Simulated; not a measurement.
# λ, α²F and ρ(T) of Hf (P6_3/mmc), part 3 of 4

The plan: relax Hf (P6_3/mmc), check its phonons, and, if the lattice is stable, compute its Eliashberg function and ρ(T).

DFT PBE, scalar-relativistic, plane waves, PAW.

So far, coupling constant λ: step 6 (resistivity: q 2×2×2, k 6×6×4, scattering 12×12×8) 0.389. Also log mean phonon energy ħω_log (meV): step 6 10.6. The relaxed cell has a = 3.204, c = 5.073 Å (conventional setting).

## (7) Resistivity: q 3×3×2, k 9×9×4, scattering 12×12×8

The next rung changes the q mesh, which sets the reach of the force constants and couplings; the k mesh of the density and its response; the phonon self-energy between the q points, now taken in.

input.yaml

```yaml
crystal:
  lattice:
    - [3.2043704354, 0.0, 0.0]
    - [-1.6021852177, 2.7750662002, 0.0]
    - [0.0, 0.0, 5.0726244145]
  atoms:
    - { symbol: Hf, position: [0.3333333333, 0.6666666667, 0.25] }
    - { symbol: Hf, position: [0.6666666667, 0.3333333333, 0.75] }
kpoints:
  mp_grid: { grid: [9, 9, 4] }
hamiltonian:
  xc: pbe
scf:
  occupations: { method: methfessel_paxton, width: 0.2 }
output:
  eigenvalues: true
phonons:
  method: dfpt
  qmesh: [3, 3, 2]
  temperatures: { t_max: 1000, t_step: 50 }
  qpath:
    path:
      - [[0.0, 0.0, 0.0], [0.5, 0.0, 0.0], [0.33333333, 0.33333333, 0.0], [0.0, 0.0, 0.0], [0.0, 0.0, 0.5], [0.5, 0.0, 0.5], [0.33333333, 0.33333333, 0.5], [0.0, 0.0, 0.5]]
      - [[0.5, 0.0, 0.5], [0.5, 0.0, 0.0]]
      - [[0.33333333, 0.33333333, 0.5], [0.33333333, 0.33333333, 0.0]]
    npoints: 10
  electrical_resistivity:
    mesh: [12, 12, 8]
    temperatures: [20.0, 50.0, 80.0, 100.0, 150.0, 200.0, 273.0, 300.0, 400.0, 500.0, 600.0, 800.0]
  superconductivity: { mesh: [12, 12, 8] }
```

The run is started by

```sh
dft run input.yaml --threads 4 --pin off --max-ram 10240MiB --backend cpu --events-out ev --progress --plain --runs-dir out
```

Numbers of over 12 decimals in the logs are rounded to 6 here.

Log:

```text
[...]
Crystal: 2 atoms, lattice volume = 45.108 Å³
Basis set: ecut = 420 eV, 881 PW (Γ), exchange–correlation on 48×48×72 points (8 copies of the dense FFT grid, shifted against one another)
Bands: 32, of which v1, the nominal top of the filled ones, is band 26 counted from 1 (25 counted from 0)
Symmetry: 24 space group operations
k-points: 36 of 324
[...]
gaps at the Fermi level over the full bandwidth under μ* = 0.1, 0.119 K: 0.039 to 0.087 meV
[...]
not converged in the mesh (λ, the transition temperature): between neighbouring meshes, the two finest first, λ moves by 13.89 % and the anisotropic transition temperature over the full bandwidth at μ* = 0.13 by 142.74 %; converged means that the two finest part by at most 2.00 % and 5.00 %
  vibrations of 18 cells: unjudged by the run; compare a larger repeat
[...]
[key lines of the parts left out:]
SCF converged after 10 iterations
Free energy (F): -31442.734066 eV
Fermi energy:    19.714940 eV
```

It took 2.6 min on 4 threads of Arm Neoverse V2, shared host; peak memory 2.4 GiB; 10 min of CPU time.

This step gave:

| Quantity | Value |
| --- | --- |
| zero point energy | 0.03870 eV/cell |
| highest frequency, solved or plainly interpolated | 155.5 cm⁻¹ |
| Debye temperature (second moment) | 201 K |
| resistivity at 300 K | 29.28 μΩ cm, mean of the axes |
| coupling constant λ | 0.3927 |
| density of states at the Fermi level | 0.6957 states/eV a spin and cell |
| log mean phonon energy ħω_log | 10.92 meV |
| transport coupling constant λ_tr | 0.4245, 0.4245, 0.437 (xx, yy, zz) |
| Drude plasma energy | 4.161, 4.161, 4.2 eV (xx, yy, zz) |
| resistivity times mean free path | 14.57, 14.57, 12.23 × 10⁻¹⁶ Ω m² (xx, yy, zz) |
| second-moment phonon energy ħω₂ | 12.01 meV |
| coupling λ by branch | 0.106, 0.0758, 0.053, 0.0564, 0.0523, 0.0495 (branches by rank of frequency) |

Phonon-limited, linearised Boltzmann equation on a 12x12x8 mesh. Table of resistivity by temperature; values in μΩ cm:

```csv
temperature (K),along x,along z
20,0.112,0.108
50,2.50,2.52
80,5.97,6.02
100,8.23,8.30
150,13.6,13.7
200,18.8,19.0
273,26.4,26.6
300,29.2,29.5
400,39.6,40.1
500,50.2,50.9
600,61.0,61.9
800,83.0,84.7
```

The run reports squared frequencies that differ by up to 28 % between the solve mesh and the fine mesh. By its own test the run is not converged in the mesh. λ = 0.393 and 29.3 μΩ cm at 300 K, against 0.389 and 28.2 in the run with q 2×2×2, k 6×6×4, scattering 12×12×8 (+0.8 % and +3.6 %). The run's own test puts 39 % between its two finest meshes on the component of the resistivity at 300 K that moves most, more than that change; on the next coarser mesh the mean ρ changes by +2.1 % between the two runs, against +3.6 % on the finest. By the run's own test λ moves by 14 % between its two finest scattering meshes.

## (8) Electron–phonon run: q 3×3×2, k 9×9×6, scattering 18×18×8

The next rung changes the k mesh of the density and its response; the scattering mesh, which samples the Fermi surface.

Edit input.yaml of step 7 so:

```diff
@@ -9,3 +9,3 @@
 kpoints:
-  mp_grid: { grid: [9, 9, 4] }
+  mp_grid: { grid: [9, 9, 6] }
 hamiltonian:
@@ -27,4 +27,4 @@
   electrical_resistivity:
-    mesh: [12, 12, 8]
+    mesh: [18, 18, 8]
     temperatures: [20.0, 50.0, 80.0, 100.0, 150.0, 200.0, 273.0, 300.0, 400.0, 500.0, 600.0, 800.0]
-  superconductivity: { mesh: [12, 12, 8] }
+  superconductivity: { mesh: [18, 18, 8] }
```

Log:

```text
[...]
Crystal: 2 atoms, lattice volume = 45.108 Å³
Basis set: ecut = 420 eV, 881 PW (Γ), exchange–correlation on 48×48×72 points (8 copies of the dense FFT grid, shifted against one another)
Bands: 32, of which v1, the nominal top of the filled ones, is band 26 counted from 1 (25 counted from 0)
Symmetry: 24 space group operations
k-points: 48 of 486
[...]
0.14      0.131         0.133         0.115         0.116         0.135         0.136          0.135
      0.16      0.055         0.056    none_found    none_found    none_found    none_found     none_found
      0.20      0.004         0.004    none_found    none_found    none_found    none_found     none_found
  none_found: no transition down to 0.1 K
[...]
vibrations of 18 cells: unjudged by the run; compare a larger repeat
[...]
[key lines of the parts left out:]
SCF converged after 9 iterations
Free energy (F): -31442.729590 eV
Fermi energy:    19.694538 eV
```

Elapsed: 3.6 min, on 4 threads; peak memory 2.4 GiB; 13 min of CPU time.

Numbers from this step:

| Quantity | Value |
| --- | --- |
| zero point energy | 0.03849 eV/cell |
| Debye temperature (second moment) | 200 K |
| resistivity at 300 K | 30.14 μΩ cm, mean of the axes |
| coupling constant λ | 0.3899 |
| density of states at the Fermi level | 0.6882 states/eV a spin and cell |
| log mean phonon energy ħω_log | 10.91 meV |
| transport coupling constant λ_tr | 0.4205, 0.4205, 0.4337 (xx, yy, zz) |
| Drude plasma energy | 4.061, 4.061, 4.145 eV (xx, yy, zz) |
| resistivity times mean free path | 15, 15, 12.57 × 10⁻¹⁶ Ω m² (xx, yy, zz) |
| second-moment phonon energy ħω₂ | 12.02 meV |
| coupling λ by branch | 0.103, 0.0748, 0.0535, 0.0573, 0.0529, 0.0484 (branches by rank of frequency) |

Solved on the 3×3×2 mesh alone; all other wavevectors are interpolated. Phonon branches along the path, in cm⁻¹:

```
    point  branch 1  branch 2  branch 3  branch 4  branch 5  branch 6
        Γ         0         0         0        84        84        95
  halfway        51        53        89       105       108       120
        M        66        82       114       127       134       142
  halfway        86        88       110       120       135       147
        K       101       101       116       118       118       155
  halfway        61        66        90       110       117       124
        Γ         0         0         0        84        84        95
  halfway        30        30        69        77        77       106
        A        57        57        57        57       107       107
  halfway        85        85        86        86       134       134
        L        96        96       101       101       156       156
  halfway        71        71       123       123       152       152
        H        57        57       136       136       145       145
  halfway        75        75       104       104       137       137
        A        57        57        57        57       107       107
jump to L        96        96       101       101       156       156
  halfway        78        91       104       120       147       147
        M        66        82       114       127       134       142
jump to H        57        57       136       136       145       145
  halfway        78        78       122       134       134       149
        K       101       101       116       118       118       155
```

The phonon branches as a text plot (rows in cm⁻¹):

```
    152 |          ****                  *****           *     **
    146 |         *    *                *     *****       ** **
    139 |      ****     *              *           *       ****
    133 |     * ** *   ***            *       ***   *       **
    126 |    * ***  * *                      *   *         ** **
    120 |     **  ****               *      *        *    *    **
    113 |   *******  ******         *             *   *  *  *
    107 |   *      ** *** **    ****       *       *   ** **
    100 | ****       * * * **  *  *      **              *      *
     94 |***       ** *    ****        ****         *    **
     87 |**       **   **   **   *    *    *             * *   *
     81 |       ***     * *   **                     *      *
     75 |   *  *         *      *    *      *     ***     *   *
     68 |     * **       *      **  **       *       **    **
     62 |    ***           *      ***         * **     *     *
     55 |  * *            *       *            *        *
     49 |                 *
     42 |   *              **    *
     36 | **               *
     29 |                   *  **
     23 | *                 **
     16 |*                   *
     10 |*                     *
      3 |                     *
         Γ      M    K        Γ   A       L    H       A|L M|H  K
```

By its own test the run is not converged in the mesh. λ = 0.390 and 30.1 μΩ cm at 300 K, against 0.393 and 29.3 in the run with q 3×3×2, k 9×9×4, scattering 12×12×8 (-0.7 % and +2.9 %). The run's own test puts 31 % between its two finest meshes on the component of the resistivity at 300 K that moves most, more than that change. By the run's own test λ moves by 14 % between its two finest scattering meshes.

## (9) All levels side by side

Times are for 4 threads of Arm Neoverse V2, shared host. The runs compared:

| no. | run | resistivity at 300 K (μΩ cm, mean of the axes) | coupling constant λ | log mean phonon energy ħω_log (meV) | time | memory (GiB) |
| --- | --- | --- | --- | --- | --- | --- |
| 1 | q 2×2×2, k 6×6×4, scattering 12×12×8 | 28.25 | 0.3894 | 10.59 | 53 s | 0.82 |
| 2 | q 3×3×2, k 9×9×4, scattering 12×12×8 | 29.28 | 0.3927 | 10.92 | 2.6 min | 2.4 |
| 3 | q 3×3×2, k 9×9×6, scattering 18×18×8 | 30.14 | 0.3899 | 10.91 | 3.6 min | 2.4 |

The runs together, line α²F. Eliashberg function α²F, α²F against phonon energy; read off at these points:

```csv
phonon energy (meV),"q 2×2×2, k 6×6×4, scattering 12×12×8","q 3×3×2, k 9×9×4, scattering 12×12×8","q 3×3×2, k 9×9×6, scattering 18×18×8"
0.50,0,0,0
1.00,1.8e-4,2.8e-5,2.8e-5
1.50,9.6e-4,1.5e-4,2.4e-4
2.00,0.00382,5.0e-4,0.00108
2.50,0.00684,0.00159,0.00221
3.00,0.00948,0.00323,0.00338
3.50,0.0121,0.00482,0.00513
4.00,0.0157,0.00667,0.00688
4.50,0.0199,0.00900,0.00913
5.00,0.0239,0.0121,0.0119
5.50,0.0297,0.0161,0.0158
6.00,0.0376,0.0203,0.0202
6.50,0.0481,0.0272,0.0298
7.00,0.0656,0.0560,0.0657
7.50,0.0831,0.105,0.102
8.00,0.0907,0.154,0.150
8.50,0.107,0.236,0.226
8.90,0.127,0.346,0.330
9.00,0.136,0.315,0.312
9.50,0.182,0.218,0.212
10.00,0.207,0.189,0.179
10.50,0.227,0.181,0.165
11.00,0.268,0.161,0.150
11.22,0.293,0.157,0.148
11.50,0.226,0.151,0.150
12.00,0.101,0.154,0.160
12.50,0.148,0.155,0.163
12.81,0.240,0.186,0.199
13.00,0.214,0.220,0.235
13.39,0.211,0.280,0.310
13.50,0.203,0.284,0.273
14.00,0.190,0.257,0.244
14.40,0.405,0.246,0.231
14.50,0.385,0.248,0.235
15.00,0.251,0.222,0.231
15.50,0.246,0.271,0.268
16.00,0.177,0.212,0.209
16.29,0.266,0.190,0.199
16.50,0.205,0.155,0.155
17.00,0.153,0.140,0.138
17.50,0.142,0.134,0.129
18.00,0.117,0.164,0.161
```

(Part 3 of 4 ends here.)

[Logs are printed without paths, hosts, clocks, repeated set-up lines and the standing remarks that a program may print on its own settings, such as how far it seeks lower states.]

[Hosts, paths, dates, database ids (printed as entryN), source tags and the programs' standing remarks are cut or masked in the printed files.]
